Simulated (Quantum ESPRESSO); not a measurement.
# ordered Mg(1-x)Ca(x)O in the cubic cell: a series in the share x of Ca, part 5 of 6

Wanted: a table for ordered Mg(1-x)Ca(x)O in the cubic cell against the share x of Ca, and what can be fitted to it.

Quantum ESPRESSO 7.5; plane-wave DFT, LDA, GBRV ultrasoft pseudopotentials.

So far. Step 5 (Relaxing cell and ions, 0.25):  The last row is no step: it is a fresh SCF in the final cell with a new plane-wave basis, -2 meV from the row before. Step 8 (Variable-cell relaxation, 0.75):  The last row is no step: it is a fresh SCF in the final cell with a new plane-wave basis, +0 meV from the row before.

### Step 9. SCF with pw.x, 0.75

The input, m2.scf.in:

```
&control
  prefix = 'm2.scf'
  outdir = './out'
  pseudo_dir = './pseudo'
  calculation = 'scf'
  tprnfor = .true.
/
&system
  ibrav = 0
  nat = 8
  ntyp = 3
  ecutwfc = 40
  ecutrho = 200
  occupations = 'fixed'
  nbnd = 36
/
&electrons
  conv_thr = 1e-09
  mixing_beta = 0.6
  electron_maxstep = 120
/
ATOMIC_SPECIES
  Ca  40.0780  ca_lda_v1.uspp.F.UPF
  Mg  24.3050  mg_lda_v1.4.uspp.F.UPF
  O   15.9990  o_lda_v1.2.uspp.F.UPF
CELL_PARAMETERS angstrom
  4.60895410900000 0.00000000000000 0.00000000000000
  0.00000000000000 4.60895410900000 0.00000000000000
  0.00000000000000 0.00000000000000 4.60895410900000
ATOMIC_POSITIONS crystal
  Ca  0.000000000000 0.000000000000 0.000000000000
  Ca  0.500000000000 0.500000000000 0.000000000000
  Ca  0.500000000000 0.000000000000 0.500000000000
  Mg  0.000000000000 0.500000000000 0.500000000000
  O   0.500000000000 0.000000000000 0.000000000000
  O   0.000000000000 0.500000000000 0.000000000000
  O   0.000000000000 0.000000000000 0.500000000000
  O   0.500000000000 0.500000000000 0.500000000000
K_POINTS automatic
  6 6 6 0 0 0
```

Run with:

```sh
OMP_NUM_THREADS=1 mpirun -n 4 pw.x -nk 4 -in m2.scf.in > m2.scf.out
```

What it wrote:

```text
[banner, memory and clock lines left out]
Program PWSCF v.7.5 starts
[...]
Message from routine setup:
[...]
number of electrons       =        64.00
     number of Kohn-Sham states=           36
     kinetic-energy cutoff     =      40.0000  Ry
     charge density cutoff     =     200.0000  Ry
[...]
number of k points=    20
[...]
Dense  grid:    31463 G-vectors     FFT dimensions: (  40,  40,  40)
[...]
Starting wfcs are   51 randomized atomic wfcs
[...]
estimated scf accuracy    <       1.72832753 Ry
[...]
estimated scf accuracy    <       2.10530243 Ry
[...]
estimated scf accuracy    <       0.01517012 Ry
[...]
estimated scf accuracy    <       0.02614572 Ry
[...]
estimated scf accuracy    <       0.00417838 Ry
[...]
estimated scf accuracy    <       0.00072486 Ry
[...]
estimated scf accuracy    <       0.00002307 Ry
[...]
estimated scf accuracy    <       0.00001401 Ry
[...]
estimated scf accuracy    <       0.00000069 Ry
[...]
estimated scf accuracy    <       0.00000032 Ry
[...]
estimated scf accuracy    <       0.00000005 Ry
[...]
estimated scf accuracy    <          5.4E-09 Ry
[...]
highest occupied, lowest unoccupied level (ev):     7.8959   11.5974
!    total energy              =    -480.10130849 Ry
     estimated scf accuracy    <          2.6E-10 Ry
[...]
one-electron contribution =    -162.30676881 Ry
     hartree contribution      =     109.97424687 Ry
     xc contribution           =     -81.34465391 Ry
     ewald contribution        =    -346.42413265 Ry
     convergence has been achieved in  13 iterations
[...]
Total force =     0.000000     Total SCF correction =     0.000000
[...]
```

Elapsed: 11 s, on 4 MPI ranks of Intel Xeon Platinum 8375C at 2.90GHz (Ice Lake), shared host; peak memory 0.42 GiB; 44 s of CPU time.

This step gave:

- free energy: -6532.1111 eV
- conduction bottom, on the run's zero: 11.60 eV
- gap by band count: 3.701 eV

### Step 10. Complex bands with pwcond.x, 0.75

The input, m2.cbs.in:

```
&inputcond
  outdir = './out'
  prefixl = 'm2.scf'
  band_file = 'm2.cbs'
  ikind = 0
  ewind = 4.0
  epsproj = 1e-05
  nz1 = 7
  energy0 = 6.4
  denergy = -0.2
/
3
  0.00000000 0.00000000 1.00000000
  0.50000000 0.00000000 1.00000000
  0.50000000 0.50000000 1.00000000
38
```

Run with:

```sh
OMP_NUM_THREADS=1 mpirun -n 4 pwcond.x -in m2.cbs.in > m2.cbs.out
```

What it wrote:

```text
[banner, memory and clock lines left out]
Program PWCOND v.7.5 starts

          URL

     ./out/m2.scf.save/

     IMPORTANT: XC functional enforced from input :
     Exchange-correlation= PZ
                           (   1   1   0   0   0   0   0)
     Any further DFT definition will be discarded
     Please, verify this is what you really want

     Check: negative core charge=   -0.000003
     Reading collected, re-writing distributed wavefunctions

===== INPUT FILE containing the left lead =====

     GEOMETRY:

     lattice parameter (alat)  =       8.7097  a.u.
[...]
-0.1744543   0.0000000  -1.0000000
  -0.1782923   0.0000000  -1.0000000
   0.3823133   0.0000000  -1.0000000
 Left moving states:
   k1(2pi/a)   k2(2pi/a)   E-Ef (eV)
   0.1744544   0.0000000  -1.0000000
   0.1744544   0.0000000  -1.0000000
   0.1782924   0.0000000  -1.0000000
  -0.3823133  -0.0000000  -1.0000000

Note: The following floating-point exceptions are signalling: IEEE_UNDERFLOW_FLAG IEEE_DENORMAL
Note: The following floating-point exceptions are signalling: IEEE_UNDERFLOW_FLAG IEEE_DENORMAL
Note: The following floating-point exceptions are signalling: IEEE_UNDERFLOW_FLAG IEEE_DENORMAL
Note: The following floating-point exceptions are signalling: IEEE_UNDERFLOW_FLAG IEEE_DENORMAL
```

Wall time 3.3 min (4 MPI ranks); peak memory 0.38 GiB.

K across = (0, 0) in the cell's reciprocal vectors; values within 0.0025 1/Å of each other count once, columns are sorted by size at each energy, a dash where no further value was kept. The Im kz of the slowest decaying states by energy, zero at the highest filled level of the SCF mesh:

```
energy (eV)  decay 1 (Å⁻¹)  decay 2 (Å⁻¹)  decay 3 (Å⁻¹)
      -1.00            0.2          0.534          0.741
      -0.60          0.527          0.568           1.23
      -0.20          0.138          0.233          0.245
       0.00          0.008           0.21           0.28
       0.40          0.171          0.293          0.344
       0.80          0.226          0.346          0.387
       1.20          0.257          0.383          0.415
       1.40          0.267          0.398          0.415
       1.80          0.278          0.406          0.423
       2.20          0.276          0.386          0.441
       2.60          0.261          0.356          0.455
       2.80          0.246          0.336          0.461
       3.20          0.199          0.286          0.464
       3.60          0.096          0.213          0.412
       4.00          0.064          0.125          0.452
       4.20          0.448          0.477          0.575
       4.60          0.438          0.476           0.57
       5.00          0.173          0.426          0.472
       5.40          0.203          0.411          0.466
       5.60          0.191          0.403          0.462
       6.00          0.075          0.097          0.384
       6.40          0.121          0.362          0.404
```

### Step 11. Relaxing cell and ions, 1

System of this step: Mg(1-x)Ca(x)O, x = 4/4, cubic cell. Symmetry: Fm-3m, No. 225, cubic system. Conventional cell: a = 4.753 Å, b = 4.753 Å, c = 4.753 Å, α = 90.00°, β = 90.00°, γ = 90.00°. Nearest to Ca lie 6 O at 2.38 Å. O has 6 Ca at 2.38 Å nearest. Farther neighbours and most contacts between anions are not listed.

The input, m3.relax.in:

```
&control
  prefix = 'm3.relax'
  outdir = './out'
  pseudo_dir = './pseudo'
  nstep = 60
  forc_conv_thr = 0.0004
  calculation = 'vc-relax'
/
&system
  ibrav = 0
  nat = 8
  ntyp = 2
  ecutwfc = 50
  ecutrho = 250
  occupations = 'fixed'
/
&electrons
  conv_thr = 1e-10
  mixing_beta = 0.6
  electron_maxstep = 120
/
&ions
/
&cell
  cell_dofree = 'xyz'
  press_conv_thr = 0.3
/
ATOMIC_SPECIES
  Ca  40.0780  ca_lda_v1.uspp.F.UPF
  O   15.9990  o_lda_v1.2.uspp.F.UPF
CELL_PARAMETERS angstrom
  4.75288000000000 0.00000000000000 0.00000000000000
  0.00000000000000 4.75288000000000 0.00000000000000
  0.00000000000000 0.00000000000000 4.75288000000000
ATOMIC_POSITIONS crystal
  Ca  0.000000000000 0.000000000000 0.000000000000
  Ca  0.500000000000 0.500000000000 0.000000000000
  Ca  0.500000000000 0.000000000000 0.500000000000
  Ca  0.000000000000 0.500000000000 0.500000000000
  O   0.500000000000 0.000000000000 0.000000000000
  O   0.000000000000 0.500000000000 0.000000000000
  O   0.000000000000 0.000000000000 0.500000000000
  O   0.500000000000 0.500000000000 0.500000000000
K_POINTS automatic
  4 4 4 0 0 0
```

Run with:

```sh
OMP_NUM_THREADS=1 mpirun -n 4 pw.x -nk 4 -in m3.relax.in > m3.relax.out
```

What it wrote:

```text
[banner, memory and clock lines left out]
Program PWSCF v.7.5 starts
[...]
Message from routine setup:
[...]
number of electrons       =        64.00
     number of Kohn-Sham states=           32
     kinetic-energy cutoff     =      50.0000  Ry
     charge density cutoff     =     250.0000  Ry
[...]
number of k points=    10
[...]
Dense  grid:    48489 G-vectors     FFT dimensions: (  45,  45,  45)
[...]
Starting wfcs are   56 randomized atomic wfcs
[...]
estimated scf accuracy    <       1.87579904 Ry
[...]
estimated scf accuracy    <       2.93177238 Ry
[...]
estimated scf accuracy    <       0.01515568 Ry
[...]
estimated scf accuracy    <       0.03849112 Ry
[...]
estimated scf accuracy    <       0.00069423 Ry
[...]
estimated scf accuracy    <       0.00055723 Ry
[...]
estimated scf accuracy    <       0.00050536 Ry
[...]
estimated scf accuracy    <       0.00000821 Ry
[...]
estimated scf accuracy    <       0.00000399 Ry
[...]
estimated scf accuracy    <       0.00000788 Ry
[...]
estimated scf accuracy    <       0.00000152 Ry
[...]
estimated scf accuracy    <       0.00000004 Ry
[...]
estimated scf accuracy    <       0.00000006 Ry
[...]
estimated scf accuracy    <       0.00000003 Ry
[...]
estimated scf accuracy    <          4.6E-09 Ry
[...]
estimated scf accuracy    <          4.2E-10 Ry
[...]
estimated scf accuracy    <          1.8E-10 Ry
[...]
highest occupied level (ev):     7.7529
!    total energy              =    -430.04894980 Ry
     estimated scf accuracy    <          4.3E-11 Ry
[...]
one-electron contribution =     -98.86368690 Ry
     hartree contribution      =      81.26634057 Ry
     xc contribution           =     -76.51782655 Ry
     ewald contribution        =    -335.93377692 Ry
     convergence has been achieved in  18 iterations
[...]
Total force =     0.000000     Total SCF correction =     0.000000
[...]
estimated scf accuracy    <       0.00001175 Ry
[...]
estimated scf accuracy    <       0.00000722 Ry
[...]
estimated scf accuracy    <       0.00000019 Ry
[...]
estimated scf accuracy    <       0.00000021 Ry
[...]
estimated scf accuracy    <       0.00000004 Ry
[...]
estimated scf accuracy    <          3.4E-10 Ry
[...]
estimated scf accuracy    <          2.4E-09 Ry
[...]
estimated scf accuracy    <          8.2E-10 Ry
[...]
highest occupied level (ev):     7.9565
!    total energy              =    -430.05096262 Ry
     estimated scf accuracy    <          3.7E-11 Ry
[...]
one-electron contribution =     -95.96849328 Ry
     hartree contribution      =      80.41121713 Ry
     xc contribution           =     -76.60181995 Ry
     ewald contribution        =    -337.89186651 Ry
     convergence has been achieved in   9 iterations
[...]
Total force =     0.000000     Total SCF correction =     0.000000
[...]
estimated scf accuracy    <       0.00000409 Ry
[...]
estimated scf accuracy    <       0.00000184 Ry
[...]
estimated scf accuracy    <       0.00000010 Ry
[...]
estimated scf accuracy    <       0.00000002 Ry
[...]
estimated scf accuracy    <          2.2E-09 Ry
[...]
estimated scf accuracy    <          1.8E-10 Ry
[...]
estimated scf accuracy    <          4.9E-10 Ry
[...]
estimated scf accuracy    <          9.4E-12 Ry
[...]
estimated scf accuracy    <          1.2E-11 Ry
[...]
highest occupied level (ev):     8.0879
!    total energy              =    -430.05127677 Ry
     estimated scf accuracy    <          3.5E-13 Ry
[...]
one-electron contribution =     -94.12307614 Ry
     hartree contribution      =      79.86952301 Ry
     xc contribution           =     -76.65603538 Ry
     ewald contribution        =    -339.14168827 Ry
     convergence has been achieved in  10 iterations
[...]
Total force =     0.000000     Total SCF correction =     0.000000
[...]
estimated scf accuracy    <          9.0E-09 Ry
[...]
estimated scf accuracy    <          2.9E-09 Ry
[...]
estimated scf accuracy    <          3.0E-10 Ry
[...]
estimated scf accuracy    <          2.2E-11 Ry
[...]
estimated scf accuracy    <          1.0E-11 Ry
[...]
highest occupied level (ev):     8.0814
!    total energy              =    -430.05127859 Ry
     estimated scf accuracy    <          5.3E-13 Ry
[...]
one-electron contribution =     -94.21296600 Ry
     hartree contribution      =      79.89585093 Ry
     xc contribution           =     -76.65338264 Ry
     ewald contribution        =    -339.08078088 Ry
     convergence has been achieved in   6 iterations
[...]
Total force =     0.000000     Total SCF correction =     0.000000
[...]
number of electrons       =        64.00
     number of Kohn-Sham states=           32
     kinetic-energy cutoff     =      50.0000  Ry
     charge density cutoff     =     250.0000  Ry
[...]
number of k points=    10
[...]
Dense  grid:    47089 G-vectors     FFT dimensions: (  45,  45,  45)
[...]
Starting wfcs are   56 randomized atomic wfcs
[...]
estimated scf accuracy    <       1.80552063 Ry
[...]
estimated scf accuracy    <       2.68528397 Ry
[...]
estimated scf accuracy    <       0.01395108 Ry
[...]
estimated scf accuracy    <       0.03618213 Ry
[...]
estimated scf accuracy    <       0.00065825 Ry
[...]
estimated scf accuracy    <       0.00296893 Ry
[...]
estimated scf accuracy    <       0.00000322 Ry
[...]
estimated scf accuracy    <       0.00000052 Ry
[...]
estimated scf accuracy    <       0.00000873 Ry
[...]
estimated scf accuracy    <       0.00000001 Ry
[...]
estimated scf accuracy    <          3.7E-09 Ry
[...]
estimated scf accuracy    <          3.7E-09 Ry
[...]
estimated scf accuracy    <          2.7E-10 Ry
[...]
estimated scf accuracy    <          1.5E-09 Ry
[...]
estimated scf accuracy    <          1.8E-11 Ry
[...]
highest occupied level (ev):     8.0813
!    total energy              =    -430.05104234 Ry
     estimated scf accuracy    <          1.3E-13 Ry
[...]
one-electron contribution =     -94.21261462 Ry
     hartree contribution      =      79.89568370 Ry
     xc contribution           =     -76.65333053 Ry
     ewald contribution        =    -339.08078088 Ry
     convergence has been achieved in  16 iterations
[...]
Total force =     0.000000     Total SCF correction =     0.000000
[...]
```

Elapsed: 48 s, on 4 MPI ranks; peak memory 0.5 GiB; 3.2 min of CPU time.

Step by step:

```
step  energy less that of the first step (eV)  largest force (eV/Å)  volume (Å³)
   1                                   0.0000                0.0000       107.37
   2                                  -0.0274                0.0000       105.51
   3                                  -0.0317                0.0000       104.35
   4                                  -0.0317                0.0000       104.41
   5                                  -0.0285                0.0000       104.41
```

```
conventional cell, symmetrised  before  after  change
                         a (Å)   4.753  4.709  -0.9 %
                         b (Å)   4.753  4.709  -0.9 %
                         c (Å)   4.753  4.709  -0.9 %
              volume (Å³/atom)   13.42  13.05  -2.8 %
```

The relaxed structure:

```cif
data_structure
_symmetry_space_group_name_H-M 'P 1'
_symmetry_Int_Tables_number 1
_cell_length_a 4.7088
_cell_length_b 4.7088
_cell_length_c 4.7088
_cell_angle_alpha 90.000
_cell_angle_beta 90.000
_cell_angle_gamma 90.000
_cell_volume 104.41
loop_
_atom_site_label
_atom_site_type_symbol
_atom_site_fract_x
_atom_site_fract_y
_atom_site_fract_z
_atom_site_occupancy
Ca1 Ca 0.00000 0.00000 0.00000 1
Ca2 Ca 0.50000 0.50000 0.00000 1
Ca3 Ca 0.50000 0.00000 0.50000 1
Ca4 Ca 0.00000 0.50000 0.50000 1
O5 O 0.50000 0.00000 0.00000 1
O6 O 0.00000 0.50000 0.00000 1
O7 O 0.00000 0.00000 0.50000 1
O8 O 0.50000 0.50000 0.50000 1
```

 The last row is no step: it is a fresh SCF in the final cell with a new plane-wave basis, +3 meV from the row before.

Read from the output:

| Property | Result |
| --- | --- |
| free energy | -5851.1425 eV |
| valence top, on the run's zero | 8.081 eV |

(Continued in part 6 of 6.)

[Logs are printed without paths, hosts, clocks, repeated set-up lines and the standing remarks that a program may print on its own settings, such as how far it seeks lower states.]

[Hosts, paths, dates, database ids (printed as entryN), source tags and the programs' standing remarks are cut or masked in the printed files.]

[Maps of the electrostatic potential energy from the unnamed code leave out the sawtooth potential of an applied field or a dipole correction, so their vacuum need not be flat; planar profiles and work functions include it.]
